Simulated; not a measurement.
**Band gap of Ge5H (hydrogen-terminated (111) film, 10 layers) from density functionals to GW**

Aim: the gap of Ge5H (hydrogen-terminated (111) film, 10 layers) at several levels of theory on one structure, with the time that each takes.

Program: an electronic-structure code. Level of theory: density functionals, hybrids and G0W0, plane waves, PAW. Results are calculated unless marked as measured.

Report form: the programs' logs are mostly left out.

In doubt: masses and optical values from hybrid runs of this build are listed as unsure (step 6), which bears on the screening that GW takes from such a start.

## 1. The structure

The cell holds 12 atoms: 10 Ge and 2 H. Cell: a = 4.001 Å, b = 4.001 Å, c = 57.000 Å, α = 90.0°, β = 90.0°, γ = 120.0°. It derives from Ge. Vacuum lies along c.

Coordinates:

```cif
data_structure
_symmetry_space_group_name_H-M 'P 1'
_symmetry_Int_Tables_number 1
_cell_length_a 4.0008
_cell_length_b 4.0008
_cell_length_c 57.0000
_cell_angle_alpha 90.000
_cell_angle_beta 90.000
_cell_angle_gamma 120.000
_cell_volume 790.14
loop_
_atom_site_label
_atom_site_type_symbol
_atom_site_fract_x
_atom_site_fract_y
_atom_site_fract_z
_atom_site_occupancy
Ge1 Ge 0.33333 0.66667 0.37885 1
Ge2 Ge 0.00000 0.00000 0.39257 1
Ge3 Ge 0.00000 0.00000 0.43545 1
Ge4 Ge 0.66667 0.33333 0.44980 1
Ge5 Ge 0.66667 0.33333 0.49282 1
Ge6 Ge 0.33333 0.66667 0.50718 1
Ge7 Ge 0.33333 0.66667 0.55020 1
Ge8 Ge 0.00000 0.00000 0.56455 1
Ge9 Ge 0.00000 0.00000 0.60743 1
Ge10 Ge 0.66667 0.33333 0.62115 1
H11 H 0.33333 0.66667 0.35161 1
H12 H 0.66667 0.33333 0.64839 1
```

The structure was relaxed with PBEsol (ions only). The runs that relaxed it are not among those shown. The Coulomb interaction is cut off across the vacuum.

## 2. PBEsol on the 6×6×1 mesh

The cheap functional maps the bands first; the places of the edges decide which points the dearer methods must see.

This step: DFT, PBEsol, plane waves, PAW; PAW set soft_1.

File input.yaml:

```yaml
crystal:
  lattice:
    - [4.000810168, 0.0, 0.0]
    - [-2.000405084, 3.4648032412, 0.0]
    - [0.0, 0.0, 57.0]
  atoms:
    - { symbol: Ge, position: [0.3333333333, 0.6666666667, 0.3788484004] }
    - { symbol: Ge, position: [0.0, 0.0, 0.3925667021] }
    - { symbol: Ge, position: [0.0, 0.0, 0.4354536141] }
    - { symbol: Ge, position: [0.6666666667, 0.3333333333, 0.4498048235] }
    - { symbol: Ge, position: [0.6666666667, 0.3333333333, 0.4928244269] }
    - { symbol: Ge, position: [0.3333333333, 0.6666666667, 0.5071755731] }
    - { symbol: Ge, position: [0.3333333333, 0.6666666667, 0.5501951765] }
    - { symbol: Ge, position: [0.0, 0.0, 0.5645463859] }
    - { symbol: Ge, position: [0.0, 0.0, 0.6074332979] }
    - { symbol: Ge, position: [0.6666666667, 0.3333333333, 0.6211515996] }
    - { symbol: H, position: [0.3333333333, 0.6666666667, 0.3516051831] }
    - { symbol: H, position: [0.6666666667, 0.3333333333, 0.6483948169] }
  periodic: [true, true, false]
kpoints:
  mp_grid: { grid: [6, 6, 1] }
  band_path:
    path:
      - [0, 0, 0]
      - [0.5, 0, 0]
      - [0.3333333333333, 0.3333333333333, 0]
      - [0, 0, 0]
    npoints: 10
hamiltonian:
  xc: pbesol
  pseudopotentials: { kind: paw, paw: { folder: soft_1 }, xc_functional: pbe }
scf:
  occupations: { method: fermi_dirac, width: 0.02 }
  n_extra_bands: 8
output:
  eigenvalues: true
  forces: true
  stress: true
  write_density: true
  write_potential: true
  elf: true
  volumetric_format: npy
```

Started as:

```
dft run input.yaml --threads 3 --pin off --max-ram 92160MiB --backend cuda --events-out ev --progress --plain --runs-dir out --devices 1 --max-vram 13GiB
```

It took 15 s on 1 × NVIDIA H100 80GB HBM3 (shared by 6 runs) with 3 threads of AMD EPYC 7R13 (Zen 3), shared host; peak memory 1.3 GiB; 15 s of CPU time.

Numbers from this step:

```yaml
filled_bands: 71
gap: 0.2996 eV
valence_top_at: Γ
conduction_bottom_at: Γ
least_direct_gap: 0.2996 eV
cell_height: 57 Å
thickness_between_outer_atoms: 16.92 Å
ionisation_potential_top_face: 4.278 eV
electron_affinity_top_face: 3.979 eV
```

The gap is direct, at Γ.

## 3. PBEsol+SOC on the 6×6×1 mesh

Spin-orbit coupling can split or shift the edges; a non-collinear run measures by how much.

This step: DFT, PBEsol with spin-orbit coupling, plane waves, PAW; PAW set soft_1.

input.yaml, as its differences from that of step 2:

```diff
@@ -22,14 +22,13 @@
   band_path:
-    path:
-      - [0, 0, 0]
-      - [0.5, 0, 0]
-      - [0.3333333333333, 0.3333333333333, 0]
-      - [0, 0, 0]
-    npoints: 10
+    path: [[0.0, 0.0, 0.0], [0.5, 0.0, 0.0], [0.3333333333, 0.3333333333, 0.0]]
+    npoints: 1
 hamiltonian:
   xc: pbesol
-  pseudopotentials: { kind: paw, paw: { folder: soft_1 }, xc_functional: pbe }
+  pseudopotentials: { kind: paw_fr, paw: { folder: soft_1 }, xc_functional: pbe }
 scf:
   occupations: { method: fermi_dirac, width: 0.02 }
-  n_extra_bands: 8
+  n_extra_bands: 16
+magnetization:
+  noncollinear: true
+  spin_orbit: true
 output:
@@ -38,5 +37 @@
   stress: true
-  write_density: true
-  write_potential: true
-  elf: true
-  volumetric_format: npy
```

The job ended after 14 s (1 × NVIDIA H100 80GB HBM3 (shared by 6 runs) with 3 threads; peak memory 1.4 GiB; 11 s of CPU time).

This step gave:

| Item | Value |
| --- | --- |
| gap | 0.2033 eV |
| valence top at | Γ |
| conduction bottom at | Γ |
| least direct gap | 0.2033 eV |
| cell height | 57 Å |
| thickness between outer atoms | 16.92 Å |
| ionisation potential (top face) | 4.180 eV |
| electron affinity (top face) | 3.977 eV |

The gap stands −0.10 eV against PBEsol.

## 4. HSE06 on the 6×6×1 mesh

HSE06 mixes in a quarter of exact exchange at short range. Exchange couples all pairs of k points, which makes a full band path dear, so levels are read on the mesh and at chosen points.

This step: DFT, HSE06, plane waves, PAW; PAW set soft_1.

input.yaml, as its differences from that of step 3:

```diff
@@ -25,13 +25,8 @@
 hamiltonian:
-  xc: pbesol
-  pseudopotentials: { kind: paw_fr, paw: { folder: soft_1 }, xc_functional: pbe }
+  xc: hse06
+  pseudopotentials: { kind: paw, paw: { folder: soft_1 } }
 scf:
-  occupations: { method: fermi_dirac, width: 0.02 }
-  n_extra_bands: 16
-magnetization:
-  noncollinear: true
-  spin_orbit: true
+  occupations: { method: fixed }
+  n_extra_bands: 8
 output:
   eigenvalues: true
-  forces: true
-  stress: true
```

Elapsed: 2 min, on 1 × NVIDIA H100 80GB HBM3 (shared by 6 runs) with 3 threads; peak memory 2.5 GiB; 2.8 min of CPU time.

This step gave:

```yaml
gap: 1.001 eV
valence_top_at: Γ
conduction_bottom_at: Γ
least_direct_gap: 1.001 eV
ionisation_potential_top_face: 4.626 eV
electron_affinity_top_face: 3.625 eV
```

The gap stands +0.70 eV against PBEsol.

## 5. G0W0@PBEsol, 6×6×1 mesh, 1165 empty bands, screening to 75 eV, PAW set soft_1 files

Now the one-shot GW correction: screening in the RPA, then the self-energy of the levels asked for. This step takes PAW set soft_1 files.

This step: G0W0 on PBEsol, plane waves, PAW; PAW set soft_1.

input.yaml, as its differences from that of step 4:

```diff
@@ -21,12 +21,13 @@
   mp_grid: { grid: [6, 6, 1] }
-  band_path:
-    path: [[0.0, 0.0, 0.0], [0.5, 0.0, 0.0], [0.3333333333, 0.3333333333, 0.0]]
-    npoints: 1
 hamiltonian:
-  xc: hse06
-  pseudopotentials: { kind: paw, paw: { folder: soft_1 } }
+  xc: pbesol
+  pseudopotentials: { kind: paw, paw: { folder: soft_1 }, xc_functional: pbe }
 scf:
   occupations: { method: fixed }
-  n_extra_bands: 8
-output:
-  eigenvalues: true
+  convergence: { dr2_threshold: 1.0e-10 }
+gw:
+  n_empty_bands: 1165
+  ecut_chi: 75.0
+  qp_bands: [v4, c4]
+  qp_kpoints: band_edges
+  screening: { model: contour_deformation }
```

It took 3 min on 1 × NVIDIA H100 80GB HBM3 (shared by 6 runs) with 3 threads; peak memory 5.6 GiB; 4.5 min of CPU time.

This step gave:

```yaml
bands_summed: 1236
plane_waves_in_the_screening_matrix: 1143
g0w0_gap_on_the_mesh: 0.8535 eV
k_of_the_valence_top: 0, 0, 0
k_of_the_conduction_bottom: 0, 0, 0
starting_gap_on_the_mesh: 0.2996 eV
least_direct_g0w0_gap_on_the_computed_points: 0.8535 eV
```

The gap on the mesh goes from 0.30 eV to 0.85 eV, a correction of +0.55 eV. Between the two edge states, bare exchange in place of the xc potential would open the gap by 4.67 eV, and correlation takes back 4.12 eV.

## 6. G0W0@HSE06, 6×6×1 mesh, 541 empty bands, screening to 45 eV, PAW set soft_1 files

One-shot GW remembers its start. Another functional's orbitals and levels show by how much. Bands and cutoff are not those of the step before, so part of the change comes from them.

This step: G0W0 on HSE06, plane waves, PAW; PAW set soft_1.

input.yaml, as its differences from that of step 5:

```diff
@@ -22,10 +22,9 @@
 hamiltonian:
-  xc: pbesol
-  pseudopotentials: { kind: paw, paw: { folder: soft_1 }, xc_functional: pbe }
+  xc: hse06
+  pseudopotentials: { kind: paw, paw: { folder: soft_1 } }
 scf:
   occupations: { method: fixed }
-  convergence: { dr2_threshold: 1.0e-10 }
 gw:
-  n_empty_bands: 1165
-  ecut_chi: 75.0
+  n_empty_bands: 541
+  ecut_chi: 45
   qp_bands: [v4, c4]
```

The job ended after 5.1 min (1 × NVIDIA H100 80GB HBM3 (shared by 6 runs) with 3 threads; peak memory 4.4 GiB).

This step gave:

```
bands summed                                 : 612
plane waves in the screening matrix          : 531
G0W0 gap on the mesh                         : 1.276 eV
k of the valence top                         : 0, 0, 0
k of the conduction bottom                   : 0, 0, 0
starting gap on the mesh                     : 1.001 eV
least direct G0W0 gap on the computed points : 1.276 eV
```

Against the run with 6×6×1 mesh, 1165 empty bands, screening to 75 eV, PAW set soft_1 files on PBEsol, the gap moves by +0.42 eV, while the start moved by +0.70 eV.

## 7. The ladder

Times are wall times on 1 × NVIDIA H100 80GB HBM3 (shared by 6 runs) with 3 threads of AMD EPYC 7R13 (Zen 3), shared host, good to a factor of about two. G0W0 rows are gaps on the mesh, lowered by the amount that the mesh misses the start's edges, a rough step that assumes the same correction there, and left as they are where G0W0 moved an edge. Each GW time includes its own self-consistent start, and the row with a band path holds that path's cost.

| level | mesh | empty bands, cutoff | gap (eV) | least direct gap (eV) | time |
| --- | --- | --- | --- | --- | --- |
| PBEsol | 6×6×1 | - | 0.30 | 0.30 | 15 s |
| PBEsol+SOC | 6×6×1 | - | 0.20 | 0.20 | 14 s |
| HSE06 | 6×6×1 | - | 1.00 | 1.00 | 2 min |
| G0W0@PBEsol | 6×6×1 | 1165, 75 eV | 0.85 | - | 3 min |
| G0W0@HSE06 | 6×6×1 | 541, 45 eV | 1.28 | - | 5.1 min |

## 8. Outcome

```
PBEsol           : 0.30 eV
PBEsol+SOC       : 0.20 eV
HSE06            : 1.00 eV
G0W0@PBEsol      : 0.85 eV (1236 bands)
G0W0@HSE06       : 1.28 eV (612 bands)
how G0W0 is read : gap on the mesh, lowered by the amount that the mesh misses the start's edges, a rough step that assumes the same correction there
known limits     : not at the basis limit; coarse mesh for a sheet; no spin-orbit coupling
```

What this shows: The lowest rung within 0.25 eV of G0W0@PBEsol is HSE06 (1.00 eV), though that yardstick moves with the start of G0W0. Of the functionals, HSE06 lies nearest G0W0@PBEsol (+0.15 eV). The G0W0 values span 0.42 eV over their starting points, which themselves span 0.70 eV; the highest and lowest are at different counts of bands, so the spread is not like for like. Spin-orbit coupling changes the PBEsol gap by −0.10 eV; only rows marked SOC hold it. The G0W0 rows differ in bands and cutoff, so their differences hold a basis part of either sign. Bands and cutoff are finite, so the gap is not at the basis limit. The miss can reach some tenths of an eV and take either sign; the mesh is an error of its own. In a film the band edges may be surface states, so its gap need not approach the bulk's. At these cutoffs the gaps of films stand short of the band limit, often by tenths of an eV, while the trend with thickness is less touched. The mesh in the plane is coarse for a sheet; gap and any exciton binding can still move on denser ones.

[Paths, hosts, dates, memory and timing lines, banners, echoed tables and standing remarks are left out of the program output.]

[Logs are printed without paths, hosts, clocks, repeated set-up lines and the standing remarks that a program may print on its own settings, such as how far it seeks lower states.]

[Runs of the session that timed out or met a known fault of the program may be left out.]

[Cells called generated may have been cut or substituted from an entry of the Crystallography Open Database or the Materials Project.]

[Hosts, paths, dates, database ids (printed as entryN), source tags and the programs' standing remarks are cut or masked in the printed files.]
